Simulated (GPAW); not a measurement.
# STM contrast on 1T-SbSeBr monolayer

What would a tunnelling microscope show on 1T-SbSeBr monolayer?

Calculated with GPAW 26.7.0; GPAW, PAW setups; layer in a repeated cell with vacuum, relaxation of atoms and in-plane cell, in the first sound run; inputs show where later runs differ.

## Step 1: The structure

The cell holds 3 atoms: 1 Br, 1 Sb and 1 Se. Cell: a = 4.120 Å, b = 4.120 Å, c = 18.907 Å, α = 90.0°, β = 90.0°, γ = 120.0°. Vacuum lies along c.

## Step 2: Relaxation

Forces are removed first; all later runs use this geometry.

run.py reads:

```python
import json
import numpy as np
from ase import Atoms
from ase.filters import FrechetCellFilter
from ase.optimize import BFGS
from gpaw import GPAW, PW

slab = Atoms(
    ['Br', 'Sb', 'Se'],
    positions=[
        [2.06000, 1.18934, 8.00000],
        [0.00000, 0.00000, 9.51336],
        [-0.00000, 2.37868, 10.90690]],
    cell=[[4.12, 0.0, 0.0], [-2.06, 3.56802, 0.0], [0.0, 0.0, 18.9069]],
    pbc=[True, True, True])

slab.calc = GPAW(mode=PW(600), xc='PBE', kpts={'size': (9, 9, 1), 'gamma': True},
                 occupations={'name': 'fermi-dirac', 'width': 0.05}, nbands='160%',
                 convergence={'density': 1e-05}, maxiter=200,
                 symmetry={'tolerance': 1e-3}, txt='slab.txt')
result = {}
# The in-plane cell is free; stress needs a cell that repeats along all three vectors
path = []
opt = BFGS(FrechetCellFilter(slab, mask=[1, 1, 0, 0, 0, 1]), maxstep=0.2)
opt.attach(lambda: path.append((slab.get_potential_energy(), slab.positions.tolist(), slab.get_forces().tolist())))
result['relaxed'] = bool(opt.run(fmax=0.02, steps=45))
result['path'] = path
result['cell'] = slab.cell.tolist()
print('in-plane lattice', slab.cell.cellpar().round(4)[[0, 1, 5]])
energy = slab.get_potential_energy()
fermi = slab.calc.get_fermi_level()
v = slab.calc.get_electrostatic_potential().mean((0, 1)) - fermi
n = slab.calc.get_pseudo_density().mean((0, 1))
L = slab.cell[2, 2]
z = np.arange(len(v)) * L / len(v)
low, high = slab.positions[:, 2].min(), slab.positions[:, 2].max()
below, above = np.interp([low - 5.8, high + 5.8], z, v)
slopes = [np.interp(x, z, np.gradient(v, z)) for x in (low - 5.8, high + 5.8)]
eps = np.array([[slab.calc.get_eigenvalues(k, s) for k in range(len(slab.calc.get_ibz_k_points()))]
                for s in range(slab.calc.get_number_of_spins())]) - fermi
top, bottom = eps[eps < 0].max(), eps[eps > 0].min()
dipole = slab.get_dipole_moment()[2]
print(f'energy {energy:.4f} eV, Fermi level {fermi:.4f} eV, dipole {dipole:.5f} e A')
print(f'potential 5.8 A off the faces, from the Fermi level: lower {below:.4f} eV, upper {above:.4f} eV')
print(f'slope of the potential there: lower {slopes[0]:.5f}, upper {slopes[1]:.5f} eV/A')
print(f'nearest levels on the mesh: {top:.4f} and {bottom:.4f} eV')
print('magnetic moment', round(slab.get_magnetic_moment(), 3))
result.update(energy=energy, fermi=fermi, dipole=dipole, below=below, above=above, slopes=slopes, edges=[top, bottom],
              z=z.tolist(), v=v.tolist(), n=n.tolist(), positions=slab.positions.tolist(),
              forces=slab.get_forces(apply_constraint=False).tolist(), moments=slab.get_magnetic_moments().tolist())
json.dump(result, open('result.json', 'w'))
```

Started as:

```bash
$ OMP_NUM_THREADS=1 OPENBLAS_NUM_THREADS=1 python run.py
```

What it wrote:

```text
Step          Energy          fmax
BFGS:    0      -10.456288        1.750318
BFGS:    1      -10.540284        1.484133
BFGS:    2      -10.739136        0.414841
BFGS:    3      -10.749720        0.306435
BFGS:    4      -10.757578        0.368707
BFGS:    5      -10.772106        0.398496
BFGS:    6      -10.791583        0.329814
BFGS:    7      -10.806961        0.198230
BFGS:    8      -10.812994        0.089392
BFGS:    9      -10.813577        0.040564
BFGS:   10      -10.813638        0.026442
BFGS:   11      -10.813679        0.011274
in-plane lattice [  4.0738   4.0738 120.    ]
energy -10.8137 eV, Fermi level -2.1406 eV, dipole 0.05394 e A
potential 5.8 A off the faces, from the Fermi level: lower 5.4164 eV, upper 5.2770 eV
slope of the potential there: lower 0.03584, upper 0.03586 eV/A
nearest levels on the mesh: -0.6421 and 0.5427 eV
magnetic moment 0.0
```

Wall time 9.1 min (1 thread of Arm Neoverse V1, shared host); peak memory 0.42 GiB.

Numbers from this step:

```yaml
dipole_along_the_normal: 0.05394 e·Å
levels_nearest_the_fermi_level_on_the_mesh: -0.6421, 0.5427 eV from the Fermi level
```

The electrostatic potential energy of an electron (without an applied field's), less the Fermi level, planar mean by z:

z (Å), electrostatic potential energy of an electron (without an applied field's), less the Fermi level, planar mean (eV) and a bar from the least value:
```
        0        5.3 ##############################
        1        5.4 ##############################
        2        5.4 ##############################
        3        5.5 ##############################
        4        5.5 ##############################
        5        5.5 ##############################
        6        5.4 ##############################
        7        1.6 #######################
        8       -6.5 #########
        9       -4.7 ############
       10       -9.2 #####
       11      -11.9 
       12        2.4 #########################
       13        5.0 #############################
       14        5.2 #############################
       15        5.2 #############################
       16        5.2 ##############################
       17        5.3 ##############################
       18        5.3 ##############################
```

The pseudo valence density, planar mean oscillates, so the rows of the table below give means over windows of 1 Å about each position, cut where the curve ends. Its maxima inside the range that stand out by 2 % of the span (Å: e/Å³): 8.1: 0.305, 9.6: 1.10, 11.6: 0.259. Its minima: 8.8: 0.225, 11.2: 0.164.

Pseudo valence density, planar mean against z; means over each step:

z (Å), pseudo valence density, planar mean (e/Å³) and a bar:
```
        4       0.00 
        5       0.00 
        6       0.01 #
        7       0.18 ########
        8       0.28 #############
        9       0.44 #####################
       10       0.64 ##############################
       11       0.25 ############
       12       0.13 ######
       13       0.01 
       14       0.00 
       15       0.00
```

The relaxation lowered the energy of the cell by 0.357 eV (energies extrapolated to zero smearing; the optimiser's log prints free energies). The largest force left on a free atom is 0.011 eV/Å.

## Step 3: The slab's potential

With the geometry fixed, the planar mean of the potential gives the vacuum level on each side.

This step: GPAW, PAW setups; slab in vacuum (GPAW 26.7.0).

The cell differs from the one that the last finished run ended in (c 18.907 → 19.418 Å).

run.py reads:

```python
import json
import numpy as np
from ase import Atoms
from ase.dft.stm import STM
from gpaw import GPAW, PW

slab = Atoms(
    ['Br', 'Sb', 'Se'],
    positions=[
        [2.03688, 1.17599, 8.00000],
        [0.00000, 0.00000, 9.88844],
        [-0.00000, 2.35198, 11.41798]],
    cell=[[4.07376, 0.0, 0.0], [-2.03688, 3.52797, 0.0], [0.0, 0.0, 19.418]],
    pbc=[True, True, False])

slab.calc = GPAW(mode=PW(400), xc='PBE', kpts={'size': (9, 9, 1), 'gamma': True},
                 occupations={'name': 'fermi-dirac', 'width': 0.05}, nbands='160%',
                 convergence={'density': 1e-05}, maxiter=200,
                 poissonsolver={'dipolelayer': 'xy'},
                 symmetry={'tolerance': 1e-3}, txt='slab.txt')
result = {}
energy = slab.get_potential_energy()
fermi = slab.calc.get_fermi_level()
v = slab.calc.get_electrostatic_potential().mean((0, 1)) - fermi
n = slab.calc.get_pseudo_density().mean((0, 1))
L = slab.cell[2, 2]
z = np.arange(len(v)) * L / len(v)
low, high = slab.positions[:, 2].min(), slab.positions[:, 2].max()
below, above = np.interp([low - 5.8, high + 5.8], z, v)
slopes = [np.interp(x, z, np.gradient(v, z)) for x in (low - 5.8, high + 5.8)]
eps = np.array([[slab.calc.get_eigenvalues(k, s) for k in range(len(slab.calc.get_ibz_k_points()))]
                for s in range(slab.calc.get_number_of_spins())]) - fermi
top, bottom = eps[eps < 0].max(), eps[eps > 0].min()
dipole = slab.get_dipole_moment()[2]
print(f'energy {energy:.4f} eV, Fermi level {fermi:.4f} eV, dipole {dipole:.5f} e A')
print(f'potential 5.8 A off the faces, from the Fermi level: lower {below:.4f} eV, upper {above:.4f} eV')
print(f'slope of the potential there: lower {slopes[0]:.5f}, upper {slopes[1]:.5f} eV/A')
print(f'nearest levels on the mesh: {top:.4f} and {bottom:.4f} eV')
print('magnetic moment', round(slab.get_magnetic_moment(), 3))
result.update(energy=energy, fermi=fermi, dipole=dipole, below=below, above=above, slopes=slopes, edges=[top, bottom],
              z=z.tolist(), v=v.tolist(), n=n.tolist(), positions=slab.positions.tolist(),
              forces=slab.get_forces(apply_constraint=False).tolist(), moments=slab.get_magnetic_moments().tolist())

# Images need the states of the whole zone, up to time reversal
slab.calc = slab.calc.fixed_density(symmetry={'point_group': False}, txt='states.txt', nbands='250%',
                                    convergence={'bands': 'CBM+1.8'})
stm = STM(slab)
result['stm'] = []
for bias in [-2.0, -1.0, 1.5]:
    height = high + 4.0
    current = stm.get_averaged_current(bias, height)
    x, y, h = stm.scan(bias, current)
    i, f = divmod(height / L * stm.ldos.shape[2], 1)
    I = abs((1 - f) * stm.ldos[:, :, int(i)] + f * stm.ldos[:, :, int(i) + 1])
    print(f'bias {bias} V: mean current at 4.0 A {current:.4e}, corrugation {np.ptp(h):.4f} A')
    result['stm'].append(dict(bias=bias, current=current, h=(h - high).tolist(), I=I.tolist()))
json.dump(result, open('result.json', 'w'))
```

What it wrote:

```text
energy -10.6743 eV, Fermi level -2.2273 eV, dipole 0.03882 e A
potential 5.8 A off the faces, from the Fermi level: lower 5.5940 eV, upper 5.1072 eV
slope of the potential there: lower -0.00005, upper 0.00006 eV/A
nearest levels on the mesh: -0.6436 and 0.5443 eV
magnetic moment 0.0
bias -2.0 V: mean current at 4.0 A 3.0172e-06, corrugation 0.3091 A
bias -1.0 V: mean current at 4.0 A 2.0566e-06, corrugation 0.3265 A
bias 1.5 V: mean current at 4.0 A 6.0377e-06, corrugation 0.1319 A
```

Elapsed: 1.7 min, on 1 thread; peak memory 0.42 GiB.

This step gave:

| Quantity | Value |
| --- | --- |
| dipole along the normal | 0.03882 e·Å |
| levels nearest the Fermi level on the mesh | -0.6436, 0.5443 eV from the Fermi level |
| upper work function | 5.107 eV |
| lower work function | 5.594 eV |
| corrugation -2 | 0.3091 Å |
| corrugation -1 | 0.3265 Å |
| corrugation 1.5 | 0.1319 Å |
| upper ionisation energy | 5.751 eV |

Electrostatic potential energy of an electron (without an applied field's), less the Fermi level, planar mean against z:

```
z (Å)  electrostatic potential energy of an electron (without an applied field's), less the Fermi level, planar mean (eV)
    0                                                                                                                5.35
    1                                                                                                                5.59
    2                                                                                                                5.59
    3                                                                                                                5.59
    4                                                                                                                5.59
    5                                                                                                                5.59
    6                                                                                                                5.53
    7                                                                                                                3.98
    8                                                                                                               -9.45
    9                                                                                                               -1.17
   10                                                                                                               -13.8
   11                                                                                                               -6.88
   12                                                                                                               -1.16
   13                                                                                                                4.76
   14                                                                                                                5.09
   15                                                                                                                5.11
   16                                                                                                                5.11
   17                                                                                                                5.11
   18                                                                                                                5.11
   19                                                                                                                5.11
```

Table of pseudo valence density, planar mean by z:

```
z (Å)  pseudo valence density, planar mean (e/Å³)
 0.00                                           0
 0.65                                      1.1e-6
 1.29                                           0
 1.94                                      1.2e-6
 2.59                                           0
 3.24                                      1.9e-6
 3.88                                      3.5e-6
 4.53                                      3.6e-5
 5.39                                      5.4e-4
 6.04                                     0.00419
 6.69                                      0.0337
 7.34                                       0.202
 7.98                                       0.267
 8.63                                       0.272
 9.28                                       0.290
 9.92                                        1.10
10.57                                       0.338
11.22                                       0.246
11.87                                       0.257
12.51                                      0.0676
13.16                                      0.0102
13.81                                     0.00148
14.67                                      1.2e-4
15.32                                      1.9e-5
15.97                                      2.4e-6
16.61                                      1.3e-6
17.26                                           0
17.91                                           0
18.55                                           0
19.20                                           0
```

Tip height over the top atom over a1 and a2. Sample bias -2 V, constant current at the mean current 4.0 Å over the top atom.

Values in Å, 12 rows by 16 columns, each cell a mean:
```
3.85 3.87 3.91 3.96 4.01 4.04 4.06 4.07 4.07 4.06 4.03 4.00 3.94 3.90 3.86 3.84
3.89 3.93 3.98 4.03 4.07 4.09 4.10 4.10 4.09 4.08 4.05 4.01 3.95 3.90 3.87 3.86
3.94 3.99 4.04 4.08 4.10 4.12 4.13 4.12 4.10 4.08 4.05 4.00 3.94 3.90 3.89 3.90
4.00 4.04 4.08 4.11 4.13 4.14 4.14 4.12 4.10 4.07 4.03 3.98 3.93 3.91 3.91 3.94
4.03 4.07 4.10 4.12 4.13 4.13 4.12 4.11 4.08 4.04 4.00 3.96 3.92 3.92 3.94 3.98
4.04 4.07 4.09 4.11 4.11 4.11 4.10 4.08 4.04 4.00 3.96 3.93 3.92 3.93 3.96 4.00
4.03 4.06 4.07 4.08 4.08 4.07 4.05 4.02 3.99 3.95 3.92 3.91 3.91 3.93 3.96 4.00
4.01 4.02 4.03 4.03 4.03 4.01 3.99 3.97 3.94 3.92 3.90 3.90 3.91 3.93 3.96 3.98
3.96 3.97 3.97 3.97 3.96 3.95 3.94 3.93 3.91 3.90 3.90 3.90 3.91 3.92 3.93 3.95
3.90 3.90 3.90 3.90 3.90 3.91 3.92 3.92 3.93 3.93 3.93 3.93 3.92 3.91 3.90 3.90
3.86 3.86 3.86 3.88 3.90 3.92 3.94 3.96 3.97 3.97 3.97 3.95 3.93 3.90 3.88 3.87
3.83 3.84 3.86 3.89 3.94 3.97 4.00 4.02 4.02 4.02 4.00 3.98 3.94 3.90 3.87 3.84
```
Columns: a1 from 0 to 0.95; rows upwards: a2 from 0 to 0.95.

Local density of states summed over the bias window over a1 and a2. Sample bias -2 V, constant height 4.0 Å over the top atom.

Ten even steps from '0' (2.04 × 1e-6 arbitrary) to '9' (4.69 × 1e-6 arbitrary):
```
00012345555554321000
00123456676654321000
01234567887654321000
12346788888764321101
23457899998754321111
34568999998654321112
35678999987653221122
45688999886543211123
45788998875432211223
45678887654322111223
45667766543321111233
45556555432211111223
34444443322111111223
33333332221111111222
22222222111111111122
11111111111111111111
00001111122222211111
00000112222322221100
00001122333333221100
00001233444443321000
```
Columns: a1 from 0 to 0.95; rows upwards: a2 from 0 to 0.95.

Tip height over the top atom over a1 and a2. Sample bias -1 V, constant current at the mean current 4.0 Å over the top atom.

Ten even steps from '_' (3.83 Å) to '@' (4.16 Å):
```
____..::--==++****####****++==--::..____
__..::--++**##############**++--::..____
..::--++**####%%%%%%%%####**++--::..____
::--++**##%%%%@@@@@@%%%%##**++--::......
--==**##%%%%@@@@@@@@%%%%##**==--::....::
==++####%%@@@@@@@@@@%%####++==::......::
++**##%%@@@@@@@@@@@@%%##**++--::....::--
++**##%%@@@@@@@@@@%%##**++==--::..::--==
**####%%@@@@@@@@%%####**==--::....::--==
**####%%%%%%%%%%####**++--::......::--++
****####%%%%####****++--::........::--++
++**##########**++==--::..........::--==
++++********++++==--::....____....::--==
====++++++====----::......__......::----
------------::::::................::::::
::::::::::::..........................::
................::::::::::::::::........
________......::--------------::......__
________..::::--====++++====--::::..____
______..::--==++++******++++==--::..____
```
Columns: a1 from 0 to 0.95; rows upwards: a2 from 0 to 0.95.

Local density of states summed over the bias window over a1 and a2. Sample bias -1 V, constant height 4.0 Å over the top atom.

Values in units of 1e-6 arbitrary, 12 rows by 16 columns, each cell a mean:
```
1.5 1.6 1.7 1.9 2.2 2.3 2.5 2.6 2.5 2.4 2.3 2.1 1.8 1.7 1.5 1.5
1.6 1.8 2.0 2.3 2.6 2.8 2.9 2.9 2.8 2.6 2.4 2.1 1.8 1.7 1.5 1.5
1.8 2.1 2.3 2.6 2.9 3.1 3.2 3.1 2.9 2.7 2.4 2.1 1.8 1.7 1.6 1.6
2.0 2.3 2.7 2.9 3.2 3.3 3.3 3.1 2.9 2.6 2.2 2.0 1.7 1.7 1.7 1.8
2.2 2.5 2.8 3.0 3.2 3.2 3.1 2.9 2.6 2.3 2.0 1.8 1.7 1.7 1.7 1.9
2.3 2.6 2.8 3.0 3.0 3.0 2.8 2.6 2.3 2.0 1.8 1.7 1.6 1.7 1.8 2.0
2.2 2.4 2.6 2.7 2.7 2.6 2.4 2.2 1.9 1.8 1.6 1.6 1.6 1.7 1.8 2.0
2.1 2.2 2.3 2.3 2.3 2.1 2.0 1.9 1.7 1.6 1.5 1.5 1.6 1.7 1.8 1.9
1.9 1.9 2.0 2.0 1.9 1.8 1.8 1.7 1.6 1.6 1.5 1.6 1.6 1.7 1.7 1.8
1.7 1.7 1.7 1.7 1.7 1.7 1.7 1.7 1.7 1.7 1.7 1.7 1.7 1.7 1.7 1.7
1.5 1.5 1.5 1.6 1.6 1.7 1.8 1.8 1.9 1.9 1.9 1.8 1.7 1.7 1.6 1.5
1.4 1.5 1.5 1.6 1.8 1.9 2.0 2.1 2.2 2.1 2.1 1.9 1.8 1.7 1.5 1.5
```
Columns: a1 from 0 to 0.95; rows upwards: a2 from 0 to 0.95.

Tip height over the top atom over a1 and a2. Sample bias 1.5 V, constant current at the mean current 4.0 Å over the top atom.

Values in Å, 12 rows by 16 columns, each cell a mean:
```
3.95 3.96 3.98 3.99 4.00 4.02 4.03 4.03 4.03 4.03 4.01 4.00 3.99 3.97 3.96 3.95
3.97 3.98 3.99 4.01 4.03 4.04 4.05 4.05 4.04 4.03 4.02 4.00 3.99 3.97 3.96 3.96
3.99 4.00 4.01 4.03 4.05 4.06 4.06 4.06 4.05 4.03 4.02 4.00 3.99 3.97 3.96 3.97
4.00 4.02 4.04 4.05 4.06 4.07 4.07 4.06 4.05 4.03 4.01 4.00 3.98 3.97 3.97 3.98
4.01 4.03 4.04 4.05 4.06 4.07 4.06 4.05 4.04 4.02 4.00 3.99 3.97 3.97 3.98 3.99
4.02 4.03 4.04 4.05 4.05 4.05 4.05 4.04 4.02 4.00 3.99 3.98 3.97 3.97 3.99 4.00
4.02 4.03 4.03 4.03 4.03 4.03 4.02 4.01 4.00 3.98 3.97 3.97 3.97 3.97 3.99 4.00
4.00 4.01 4.01 4.01 4.01 4.01 4.00 3.99 3.98 3.97 3.97 3.97 3.97 3.97 3.98 4.00
3.99 3.99 3.99 3.99 3.99 3.98 3.98 3.97 3.97 3.97 3.97 3.97 3.97 3.97 3.98 3.98
3.97 3.97 3.97 3.97 3.97 3.97 3.97 3.97 3.97 3.97 3.97 3.97 3.97 3.97 3.96 3.97
3.96 3.95 3.96 3.96 3.96 3.97 3.98 3.99 3.99 3.99 3.99 3.98 3.97 3.97 3.96 3.96
3.94 3.95 3.96 3.97 3.98 3.99 4.00 4.01 4.01 4.01 4.00 3.99 3.98 3.97 3.96 3.95
```
Columns: a1 from 0 to 0.95; rows upwards: a2 from 0 to 0.95.

(Continued in part 2 of 2.)

[Logs are printed without paths, hosts, clocks, repeated set-up lines and the standing remarks that a program may print on its own settings, such as how far it seeks lower states.]

[Hosts, paths, dates, database ids (printed as entryN), source tags and the programs' standing remarks are cut or masked in the printed files.]
